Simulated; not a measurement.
# HfTe2 monolayer (2H): modes against uniaxial strain along the armchair direction, normal to a, with the width clamped

Wanted: the shifts of the zone-centre modes of HfTe2 monolayer (2H) with strain.

Program: an electronic-structure code. Level of theory: DFT LDA, scalar-relativistic, plane waves, PAW; PAW set soft_1. Results are calculated unless marked as measured.

**1. Starting point**

The cell holds 3 atoms: 1 Hf and 2 Te. Its edges and angles: a = 3.950 Å, b = 3.950 Å, c = 31.000 Å, α = 90.0°, β = 90.0°, γ = 120.0°. Vacuum lies along c. The height across the vacuum is the one that the program set for its solve, not the one typed.

Structure file:

```cif
data_structure
_symmetry_space_group_name_H-M 'P 1'
_symmetry_Int_Tables_number 1
_cell_length_a 3.9500
_cell_length_b 3.9500
_cell_length_c 31.0000
_cell_angle_alpha 90.000
_cell_angle_beta 90.000
_cell_angle_gamma 120.000
_cell_volume 418.88
loop_
_atom_site_label
_atom_site_type_symbol
_atom_site_fract_x
_atom_site_fract_y
_atom_site_fract_z
_atom_site_occupancy
Hf1 Hf 0.33333 0.66667 0.32258 1
Te2 Te 0.66667 0.33333 0.38065 1
Te3 Te 0.66667 0.33333 0.26452 1
```

**2. Relaxation**

The cell and atoms are relaxed, since residual forces and stress would shift the frequencies. The program lengthens the typed cell of 20.0 Å along the normal to 31.0 Å, as its cut-off of the electrostatics needs, and moves no atom.

Contents of input.yaml:

```yaml
crystal:
  lattice:
    - [3.95, 0.0, 0.0]
    - [-1.975, 3.4208, 0.0]
    - [0.0, 0.0, 20.0]
  atoms:
    - { symbol: Hf, position: [0.333333, 0.666667, 0.5] }
    - { symbol: Te, position: [0.666667, 0.333333, 0.59] }
    - { symbol: Te, position: [0.666667, 0.333333, 0.41] }
  periodic: [true, true, false]
kpoints:
  mp_grid: { grid: [12, 12, 1] }
hamiltonian:
  xc: lda
  pseudopotentials: { kind: paw, paw: { folder: soft_1 }, xc_functional: pbe }
scf:
  occupations: { method: gaussian, width: 0.02 }
output:
  forces: true
  stress: true
  eigenvalues: true
  write_density: true
  write_potential: true
  elf: true
  volumetric_format: npy
relax:
  adjacent_minimum: "off"
  f_tol: 0.005
  max_steps: 80
  cell: { stress_2d_tol: 0.02 }
```

Launch:

```
> dft run input.yaml --threads 4 --pin off --max-ram 16384MiB --backend cpu --events-out ev --progress --plain --runs-dir out
```

Numbers of over 12 decimals in the logs are rounded to 6 here.

Log:

```text
Warning: crystal.periodic: the lattice vector that does not repeat stood 0.000° off the slab's normal, 20.000 Å along it as the deck builds it. The run solves the slab on a vector along the normal, 31.000 Å long, with every atom where it was (on the deck's vector they left 16.40 Å outside them, and the widest stretch free of ions among them is 1.80 Å). A fractional position that the run reports is one of the run's ce [...]
Warning: the atoms were moved onto the symmetric positions of the space group found under crystal.symmetry.tolerance 1.0e-5 (fractional; no operation is sought that the atoms, as they stand in a round, miss by more than twice it, and no atom is moved by as much as it), and the run uses the moved positions. Before a round's move an operation carried an atom to 5.27e-6 Å from where it should land, the largest such dist [...]
crystal.periodic: the lattice vector that does not repeat stood 0.000° off the slab's normal, 20.000 Å along it as the deck builds it. The run solves the slab on a vector along the normal, 31.000 Å long, with every atom where it was (on the deck's vector they left 16.40 Å outside them, and the widest stretch free of ions among them is 1.80 Å). A fractional position that the run reports is one of the run's cell, which [...]
Engine: dft, aarch64-unknown-linux-gnu
Pseudopotentials: kind: paw
Pseudopotential: Hf, paw, valence charge 26, recommended cutoff 420 eV (normal), soft_1/Hf.paw
Pseudopotential: Te, paw, valence charge 16, recommended cutoff 420 eV (normal), soft_1/Te.paw
Functional definition: SPW92
  exchange = slater_x
  correlation = pw_c
Crystal: 3 atoms, lattice volume = 418.877 Å³
Basis set: ecut = 420 eV, 8287 PW (Γ)
Bands: 35, of which v1, the nominal top of the filled ones, is band 29 counted from 1 (28 counted from 0)
Symmetry: 12 space group operations
Space group: P-6m2 (ITA 187), of the structure as read, at distance tolerance 7.5e-5 Å
k-points: 19 of 144 (time reversal used)
Non-local potential: Hf, projectors of the file, l = 0: 3, l = 1: 2, l = 2: 2, l = 3: 3
Non-local potential: Te, projectors of the file, l = 0: 2, l = 1: 2, l = 2: 2, l = 3: 1
PAW form: soft (Blöchl's): semilocal exchange-correlation on the pseudo side does not see the compensation charge
PAW frozen core: Hf, regenerated for the run's functional, and the local potential with it (the file was generated under x = pbe(κ = 0.804, μ = 0.219515), c = pbe(β = 0.066725))
PAW frozen core: Te, regenerated for the run's functional, and the local potential with it (the file was generated under x = pbe(κ = 0.804, μ = 0.219515), c = pbe(β = 0.066725))
PAW one-centre angular grid: Hf, 590 points (default); XC on 64 Gauss nodes
PAW one-centre angular grid: Te, 590 points (default); XC on 64 Gauss nodes
Initial density: superposition of atomic densities (neutral atoms: chi_scale 0, normalization atom)
Initial wavefunctions: pseudopotential atomic-orbital guess
Functional: x = slater, c = lda
iter 1 solved again at ethr=2.30e-3 eV; its pass at ethr=3.10e-3 eV (dr2=1.33e0 eV) is discarded
SCF iter   1: F=—  HF=-29134.143175 eV  |F-HF|=—  |Δ(HF+E_count)|=         —  Δρ=1.43e-2  dr2=1.32e0  ethr=2.30e-3  ⟨swp⟩=1.2  Hψ=4987  notcnv=0
preconditioner: auto → Resta (q_TF=auto, 1.962 Å⁻¹)  ε∞=1.8  [insulator: Δε(μ)=0.796 eV  Ē_g=11.014 eV  σ=0.020 eV  W_gap=1.00  n_scr=60 (ndim 8)  ℏωp=9.9 eV  f_vac=0.752  D(μ)=0.00/eV (n_scr^D=0)  ε∞_Penn≈1.8  vacuum switching on, ρ_ref=8.8e-3 e/Å³]
SCF iter   2: F=—  HF=-29133.816253 eV  |F-HF|=—  |Δ(HF+E_count)|=   3.27e-1  Δρ=6.68e-3  dr2=3.30e-1  ethr=2.28e-3  ⟨swp⟩=4.2  Hψ=1297  notcnv=0
SCF iter   3: F=—  HF=-29133.793003 eV  |F-HF|=—  |Δ(HF+E_count)|=   2.32e-2  Δρ=4.39e-3  dr2=2.58e-1  ethr=5.69e-4  ⟨swp⟩=5.3  Hψ=1709  notcnv=0  defer=3
SCF iter   4: F=—  HF=-29133.750448 eV  |F-HF|=—  |Δ(HF+E_count)|=   4.26e-2  Δρ=1.44e-3  dr2=7.03e-3  ethr=4.45e-4  ⟨swp⟩=3.9  Hψ=1090  notcnv=0  defer=17
SCF iter   5: F=—  HF=-29133.750297 eV  |F-HF|=—  |Δ(HF+E_count)|=   1.51e-4  Δρ=3.90e-4  dr2=3.47e-4  ethr=1.21e-5  ⟨swp⟩=3.4  Hψ=1479  notcnv=0  defer=22
SCF iter   6: F=—  HF=-29133.750270 eV  |F-HF|=—  |Δ(HF+E_count)|=   2.68e-5  Δρ=1.21e-4  dr2=3.22e-5  ethr=5.99e-7  ⟨swp⟩=3.5  Hψ=1458  notcnv=0  defer=22
SCF iter   7: F=—  HF=-29133.750353 eV  |F-HF|=—  |Δ(HF+E_count)|=   8.30e-5  Δρ=4.90e-5  dr2=8.63e-6  ethr=5.55e-8  ⟨swp⟩=2.9  Hψ=1453  notcnv=0  defer=22
SCF iter   8: F=—  HF=-29133.750347 eV  |F-HF|=—  |Δ(HF+E_count)|=   6.76e-6  Δρ=1.62e-5  dr2=9.42e-7  ethr=1.49e-8  ⟨swp⟩=2.8  Hψ=1374  notcnv=0  defer=22
SCF iter   9: F=-29133.750346 eV  HF=-29133.750346 eV  |F-HF|=3.32e-8  |Δ(HF+E_count)|=   4.04e-7  Δρ=5.01e-6  dr2=6.61e-8  ethr=1.72e-10  ⟨swp⟩=22.1  Hψ=7882  notcnv=0
SCF 1 converged in 9 iterations: F = -29133.750346 eV  dr2 = 6.61e-8
  greatest PAW one-centre occupation: 0.999 electrons in one spin orbital (limit 2), on the Te atom at site 2 (counted from 0), in its partial waves of l = 2
relax step   1: F+E_penalty+E_count = -29133.75034628 eV  Δ(F+E_penalty+E_count) = +0.000e0 eV  max|allowed force component| = 1.133e-1 eV/Å  Δτ_max = 0.0000 Å  P = -3.124 N/m  Ω = 418.877 Å³  fix = [c, alpha, beta]  reactions: c -0.000 N/m  (9 SCF iters, dr2 threshold 1.00e-7 eV, accepted)
Crystal: 3 atoms, lattice volume = 389.078 Å³
Basis set: ecut = 420 eV, 7615 PW (Γ)
Initial density: handed on by an earlier stage of this run
Initial wavefunctions: those handed on with the density
iter 1 solved again at ethr=1.90e-4 eV; its pass at ethr=3.10e-3 eV (dr2=1.10e-1 eV) is discarded
SCF iter   1: F=—  HF=-29133.867914 eV  |F-HF|=—  |Δ(HF+E_count)|=         —  Δρ=2.12e-3  dr2=1.14e-1  ethr=1.90e-4  ⟨swp⟩=3.6  Hψ=4704  notcnv=0
preconditioner: auto → Resta (q_TF=auto, 1.987 Å⁻¹)  ε∞=1.8  [insulator: Δε(μ)=0.088 eV  Ē_g=11.314 eV  σ=0.020 eV  W_gap=1.00  n_scr=48 (ndim 8)  ℏωp=10.3 eV  f_vac=0.754  D(μ)=0.02/eV (n_scr^D=0)  ε∞_Penn≈1.8  vacuum switching on, ρ_ref=9.3e-3 e/Å³]
SCF iter   2: F=—  HF=-29133.867318 eV  |F-HF|=—  |Δ(HF+E_count)|=   5.96e-4  Δρ=2.39e-3  dr2=1.15e-1  ethr=1.90e-4  ⟨swp⟩=5.1  Hψ=1423  notcnv=0
SCF iter   3: F=—  HF=-29133.850313 eV  |F-HF|=—  |Δ(HF+E_count)|=   1.70e-2  Δρ=5.98e-4  dr2=1.50e-3  ethr=1.90e-4  ⟨swp⟩=3.8  Hψ=1053  notcnv=0  defer=1
SCF iter   4: F=—  HF=-29133.849917 eV  |F-HF|=—  |Δ(HF+E_count)|=   3.96e-4  Δρ=1.67e-4  dr2=7.44e-5  ethr=2.58e-6  ⟨swp⟩=3.6  Hψ=1551  notcnv=0  defer=1
SCF iter   5: F=—  HF=-29133.849944 eV  |F-HF|=—  |Δ(HF+E_count)|=   2.65e-5  Δρ=9.16e-5  dr2=2.23e-5  ethr=1.28e-7  ⟨swp⟩=2.9  Hψ=1414  notcnv=0  defer=1
[...]
iter 1 solved again at ethr=1.36e-5 eV; its pass at ethr=3.10e-3 eV (dr2=7.89e-3 eV) is discarded
SCF iter   1: F=—  HF=-29133.845064 eV  |F-HF|=—  |Δ(HF+E_count)|=         —  Δρ=8.48e-4  dr2=8.62e-3  ethr=1.36e-5  ⟨swp⟩=4.0  Hψ=3867  notcnv=0
preconditioner: auto → Resta (q_TF=auto, 1.987 Å⁻¹)  ε∞=1.8  [insulator: Δε(μ)=0.150 eV  Ē_g=11.340 eV  σ=0.020 eV  W_gap=1.00  n_scr=48 (ndim 8)  ℏωp=10.3 eV  f_vac=0.757  D(μ)=0.00/eV (n_scr^D=0)  ε∞_Penn≈1.8  vacuum switching on, ρ_ref=9.3e-3 e/Å³]
SCF iter   2: F=—  HF=-29133.844885 eV  |F-HF|=—  |Δ(HF+E_count)|=   1.79e-4  Δρ=6.09e-4  dr2=8.18e-3  ethr=1.36e-5  ⟨swp⟩=4.2  Hψ=1236  notcnv=0
SCF iter   3: F=—  HF=-29133.843650 eV  |F-HF|=—  |Δ(HF+E_count)|=   1.23e-3  Δρ=2.44e-4  dr2=2.06e-4  ethr=1.36e-5  ⟨swp⟩=3.0  Hψ=1072  notcnv=0
SCF iter   4: F=—  HF=-29133.843676 eV  |F-HF|=—  |Δ(HF+E_count)|=   2.54e-5  Δρ=7.06e-5  dr2=1.25e-5  ethr=3.56e-7  ⟨swp⟩=3.8  Hψ=1526  notcnv=0
SCF iter   5: F=—  HF=-29133.843664 eV  |F-HF|=—  |Δ(HF+E_count)|=   1.15e-5  Δρ=3.09e-5  dr2=2.39e-6  ethr=2.15e-8  ⟨swp⟩=2.7  Hψ=1391  notcnv=0
iter 6 did not close the SCF: its close was put off until two iterations running show no level that it waits for move by more than its bar (scf_convergence_deferred on its scf_iter line)
SCF iter   6: F=-29133.843663 eV  HF=-29133.843664 eV  |F-HF|=1.43e-7  |Δ(HF+E_count)|=   6.58e-7  Δρ=6.13e-6  dr2=1.70e-7  ethr=5.17e-10  ⟨swp⟩=17.6  Hψ=7980  notcnv=0
SCF iter   7: F=-29133.843664 eV  HF=-29133.843664 eV  |F-HF|=3.64e-11  |Δ(HF+E_count)|=   3.95e-8  Δρ=2.12e-6  dr2=1.31e-8  ethr=2.92e-10  ⟨swp⟩=12.1  Hψ=6356  notcnv=0
SCF 3 converged in 7 iterations: F = -29133.843664 eV  dr2 = 1.31e-8
relax step   3: F+E_penalty+E_count = -29133.84366355 eV  Δ(F+E_penalty+E_count) = +6.278e-3 eV  max|allowed force component| = 2.954e-1 eV/Å  Δτ_max = 0.0296 Å  P = +0.409 N/m  Ω = 388.191 Å³  energy of the carried Pulay correction = +1.781e-3 eV  fix = [c, alpha, beta]  (7 SCF iters, dr2 threshold 3.00e-7 eV, rejected (line search))
[...]
relax step   4: F+E_penalty+E_count = -29133.85068085 eV  Δ(F+E_penalty+E_count) = -7.389e-4 eV  max|allowed force component| = 2.435e-3 eV/Å  Δτ_max = 0.0053 Å  P = +0.003 N/m  Ω = 388.057 Å³  energy of the carried Pulay correction = +1.789e-3 eV  fix = [c, alpha, beta]  reactions: c +0.000 N/m  (11 SCF iters, accepted)
Initial wavefunctions: pseudopotential atomic-orbital guess (no wavefunctions were taken with the density)
iter 1 solved again at ethr=3.65e-7 eV; its pass at ethr=3.10e-3 eV (dr2=2.12e-4 eV) is discarded
SCF iter   1: F=—  HF=-29133.848953 eV  |F-HF|=—  |Δ(HF+E_count)|=         —  Δρ=4.45e-5  dr2=1.61e-6  ethr=3.65e-7  ⟨swp⟩=6.9  Hψ=7118  notcnv=0
preconditioner: auto → Resta (q_TF=auto, 1.988 Å⁻¹)  ε∞=1.8  [insulator: Δε(μ)=0.109 eV  Ē_g=11.305 eV  σ=0.020 eV  W_gap=1.00  n_scr=48 (ndim 8)  ℏωp=10.3 eV  f_vac=0.755  D(μ)=0.00/eV (n_scr^D=0)  ε∞_Penn≈1.8  vacuum switching on, ρ_ref=9.3e-3 e/Å³]
SCF iter   2: F=—  HF=-29133.849032 eV  |F-HF|=—  |Δ(HF+E_count)|=   7.93e-5  Δρ=2.39e-5  dr2=7.69e-7  ethr=2.77e-9  ⟨swp⟩=4.1  Hψ=1845  notcnv=0
SCF iter   3: F=—  HF=-29133.849032 eV  |F-HF|=—  |Δ(HF+E_count)|=   6.90e-8  Δρ=1.12e-5  dr2=2.31e-7  ethr=1.33e-9  ⟨swp⟩=2.6  Hψ=1324  notcnv=0
SCF iter   4: F=—  HF=-29133.849032 eV  |F-HF|=—  |Δ(HF+E_count)|=   3.42e-8  Δρ=5.89e-6  dr2=2.17e-7  ethr=3.99e-10  ⟨swp⟩=3.4  Hψ=1212  notcnv=0
SCF iter   5: F=—  HF=-29133.849032 eV  |F-HF|=—  |Δ(HF+E_count)|=   2.24e-8  Δρ=2.00e-6  dr2=8.12e-9  ethr=3.74e-10  ⟨swp⟩=2.2  Hψ=787  notcnv=0
SCF iter   6: F=—  HF=-29133.849032 eV  |F-HF|=—  |Δ(HF+E_count)|=   3.00e-9  Δρ=4.26e-7  dr2=4.18e-10  ethr=1.40e-11  ⟨swp⟩=3.3  Hψ=1485  notcnv=0
SCF iter   7: F=—  HF=-29133.849032 eV  |F-HF|=—  |Δ(HF+E_count)|=  2.33e-10  Δρ=1.36e-7  dr2=2.46e-11  ethr=1.00e-12  ⟨swp⟩=3.1  Hψ=1498  notcnv=0
SCF iter   8: F=—  HF=-29133.849032 eV  |F-HF|=—  |Δ(HF+E_count)|=  3.64e-11  Δρ=3.16e-8  dr2=2.80e-12  ethr=1.00e-12  ⟨swp⟩=1.5  Hψ=718  notcnv=0
SCF iter   9: F=-29133.849032 eV  HF=-29133.849032 eV  |F-HF|=1.09e-11  |Δ(HF+E_count)|=  2.55e-11  Δρ=4.22e-9  dr2=6.30e-14  ethr=1.00e-12  ⟨swp⟩=11.7  Hψ=4731  notcnv=0
SCF 5 converged in 9 iterations: F = -29133.849032 eV  dr2 = 6.30e-14
relax step   5: F+E_penalty+E_count = -29133.84903180 eV  Δ(F+E_penalty+E_count) = +1.649e-3 eV  max|allowed force component| = 1.993e-3 eV/Å  Δτ_max = 0.0000 Å  P = -0.003 N/m  Ω = 388.057 Å³  fix = [c, alpha, beta]  reactions: c -0.000 N/m  stress off target by 2.76e-3 N/m on what of the cell is left free  SCF on the basis re-selected at this cell (its energy is not comparable with the rows above)  (9 SCF iters)
basis re-selected at this cell: Δ(F+E_penalty+E_count) = +1.649e-3 eV, ΔP = -0.006 N/m vs the last step (what re-selecting the basis moved, of the pressure what is left beyond the Pulay correction that the steps carried, after the strain that the cell walked since its last selection, with what the two solves' SCF thresholds leave and, on support functions, any second-order correction that the steps lacked; it is no m [...]
WARN: The output density's exchange-correlation potential varies sharply where the density is thin. Do not read a vacuum level from v_tot or v_xc, or from such a field of the output density. On a cell that repeats whose density bears no net charge and no dipole along the vacuum's axis use v_es (v_loc + v_h of the components); under efield.dipole_correction with no amplitude use v_es + v_field, which holds any externa [...]
SCF converged after 9 iterations
Free energy (F): -29133.849032 eV
Harris-Foulkes:  -29133.849032 eV  (|F-HF|=1.09e-11)
Internal energy: -29133.849031 eV  (E = F + TS)
E sigma→0 (E₀):  -29133.849032 eV
Entropy (-TS):   -0.000000 eV (-0.000 meV/atom)
Fermi energy:    -5.479213 eV
--- Per-component energies (eV) ---
  E_band       = -1582.685525
  E_kinetic    = 756.534746
  E_local      = -158378.979770  (includes V_loc(G=0)·N_el)
  E_nonlocal   = 218.071053
  E_hartree    = 78574.188243
  E_xc         = -507.722642
  E_vxc        = -459.405671  (∫ρ·V_xc dr)
  E_paw        = -16494.434699  (= ΣΔE_a)
  E_vpaw       = -867.282602  (= ΣTr[D̂ρ^β])
  E_aug_tail   = 0.000265  (compensation charges beyond the density's cutoff)
  E_ewald      = 66694.679400
  E_core_change = 3.814372  (= ΣΔE_core)
  E_smearing   = -0.000000  (= −TS)
  E_closure    = -0.000000  (closes the sum)
  Σ components = -29133.849032   (vs F -29133.849032, Δ=0.00e0)
--- Forces (eV/Å), atoms counted from 1 ---
  atom   1  Hf     0.00000000     0.00000000     0.00000000
  atom   2  Te    -0.00000000     0.00000000    -0.00199290
  atom   3  Te     0.00000000     0.00000000     0.00199290
  max |Σ_I F_I| component: 3.47e-16 eV/Å
--- 2D stress c σ (N/m, compression-positive) ---
       -0.002757       0.000000       0.000000
        0.000000      -0.002757       0.000000
        0.000000       0.000000      -0.000000
  P = ½ c Tr σ = -0.0028 N/m
--- Band table (eV; the first three rows and the last of 19) ---
  k-point 0: bands = [... 25 lower, -6.5182, -6.5182, -5.5319, -5.5319, -4.3120, -2.0736, -2.0736, -1.9077, ... 2 higher]
  k-point 1: bands = [... 25 lower, -6.6422, -6.4662, -5.6864, -5.6707, -4.3592, -2.2530, -2.2262, -2.0123, ... 2 higher]
  k-point 2: bands = [... 25 lower, -6.9878, -6.3282, -6.0442, -5.9894, -4.5760, -2.6009, -2.2960, -2.2306, ... 2 higher]
  k-point 18: bands = [... 25 lower, -8.6378, -7.9923, -7.7425, -6.3965, -4.2971, -3.2542, -1.8565, -1.3648, ... 2 higher]
--- Relaxed structure (4 steps of the walk, 3 accepted, 1 SCFs on fresh bases) ---
  F+E_penalty+E_count = -29133.84903180 eV   max|allowed force component| = 1.993e-3 eV/Å   (the final SCF, on the basis selected at the relaxed cell)
  cell:  # Å, volume = 388.0574 Å³
    - [3.801910, 0, 0]
    - [-1.900955, 3.292551, 0]
    - [0, 0, 31.0]
  atoms:
    - { symbol: Hf, position: [0.333333, 0.666667, 0.322581] }
    - { symbol: Te, position: [0.666667, 0.333333, 0.381628] }
    - { symbol: Te, position: [0.666667, 0.333333, 0.263534] }
```

The job ended after 38 s (4 threads of Arm Neoverse V2, shared host; peak memory 0.79 GiB).

Step by step:

| step | energy less that of the first step (eV) | largest force component (eV/Å) | volume (Å³) |
| --- | --- | --- | --- |
| 1 | 0.0000 | 0.1133 | 418.88 |
| 2 | -0.0996 | 0.0826 | 389.08 |
| 3 | -0.0933 | 0.2954 | 388.19 |
| 4 | -0.1003 | 0.0024 | 388.06 |
| 5* | -0.0987 | 0.0020 | 388.06 |

Relaxation steps marked * repeat the geometry before them on a plane-wave basis chosen anew for their cell, so energy and pressure can jump there. Relaxation step 3 was tried and not accepted.

The run keeps the 12 symmetry operations that it works with, so distortions that break them were not tested.

| cell as run | before | after | change |
| --- | --- | --- | --- |
| a (Å) | 3.950 | 3.802 | -3.7 % |
| b (Å) | 3.950 | 3.802 | -3.7 % |

The atoms that moved most (Å, along periodic axes as changes of fractional coordinates times the final cell, across vacuum about the mean position):

| atom | dx | dy | dz | length |
| --- | --- | --- | --- | --- |
| Te2 | 0.000 | 0.000 | 0.030 | 0.030 |
| Te3 | 0.000 | 0.000 | -0.030 | 0.030 |

The relaxed structure:

```xyz
3
Lattice="3.8019 0.0000 0.0000 -1.9010 3.2926 0.0000 0.0000 0.0000 31.0000" Properties=species:S:1:pos:R:3
Hf    0.0000    2.1950   10.0000
Te    1.9010    1.0975   11.8305
Te    1.9010    1.0975    8.1695
```

Numbers from this step:

```yaml
gap_on_the_k_mesh: 0.1092 eV
area_per_atom: 4.173 Å²
```

Electrostatic potential energy in the ac plane at fractional y = 0.333, with atoms of Te within 0.2 Å of it. With pseudopotentials it is smooth inside the atoms' cores, unlike the true potential.

Values in eV, 24 rows by 14 columns, each cell a mean:
```
  0   0   0   0   0   0   0   0   0   0   0   0   0   0
  0   0   0   0   0   0   0   0   0   0   0   0   0   0
  0   0   0   0   0   0   0   0   0   0   0   0   0   0
  0   0   0   0   0   0   0   0   0   0   0   0   0   0
  0   0   0   0   0   0   0   0   0   0   0   0   0   0
  0   0   0   0   0   0   0   0   0   0   0   0   0   0
  0   0   0   0   0   0   0   0   0   0   0   0   0   0
  0   0   0   0   0   0   0   0   0   0   0   0   0   0
  0   0   0   0   0   0   0   0   0   0   0   0   0   0
  0   0   0   0   0   0   0   0   0   0   0   0   0   0
  0   0   0   0   0   0   0   0   0   0   0   0   0   0
  0   0   0   0   0   0   0   0   0   0   0   0   0   0
  0   0   0   0   0   0   0   0   0   0   0   0   0   0
 -1   0   0   0  -1  -1  -2  -3  -4  -4  -4  -3  -2  -1
 -5  -3  -2  -2  -4 -10 -20 -25 -17 -12 -13 -23 -24 -14
 -7  -7  -7  -7  -7  -8 -12 -16 -17 -16 -17 -17 -13  -9
 -9 -10 -12 -11  -9  -7  -7  -8  -9 -10 -10  -8  -7  -7
 -6  -3  -3  -3  -5 -11 -23 -27 -16  -9 -12 -25 -27 -16
 -2  -1  -1  -1  -1  -3  -6 -11 -13 -14 -14 -12  -8  -4
  0   0   0   0   0   0   0   0   0   0   0   0   0   0
  0   0   0   0   0   0   0   0   0   0   0   0   0   0
  0   0   0   0   0   0   0   0   0   0   0   0   0   0
  0   0   0   0   0   0   0   0   0   0   0   0   0   0
  0   0   0   0   0   0   0   0   0   0   0   0   0   0
```
Columns run along a (3.8 Å; values clipped at the 3rd and 97th percentile), rows up along c (31.0 Å). Atoms in or near the plane, at fractional coordinates: Te at (0.67, 0.38), Te at (0.67, 0.26).

Valence density in the ac plane at fractional y = 0.333, with atoms of Te within 0.2 Å of it. It is the smooth field of the valence electrons, not physical close to the nuclei.

Ten steps, logarithmic in the rise over the least value, from '0' (0 e/Å³) to '9' (11 e/Å³), each cell a mean:
```
00000000000000
00000000000000
00000000000000
00000000000000
00000000000000
00000000000000
00000000000000
00000000000000
00000000000000
00000000000000
00000000000000
00000000000000
00000000000000
00000011121110
21112346899753
22222234566533
22222222333222
21112347999753
10000123444321
00000000000000
00000000000000
00000000000000
00000000000000
00000000000000
```
Columns run along a (3.8 Å), rows up along c (31.0 Å). Atoms in or near the plane, at fractional coordinates: Te at (0.67, 0.38), Te at (0.67, 0.26).

(Part 1 of 3 ends here.)

[Logs are printed without paths, hosts, clocks, repeated set-up lines and the standing remarks that a program may print on its own settings, such as how far it seeks lower states.]

[Hosts, paths, dates, database ids (printed as entryN), source tags and the programs' standing remarks are cut or masked in the printed files.]
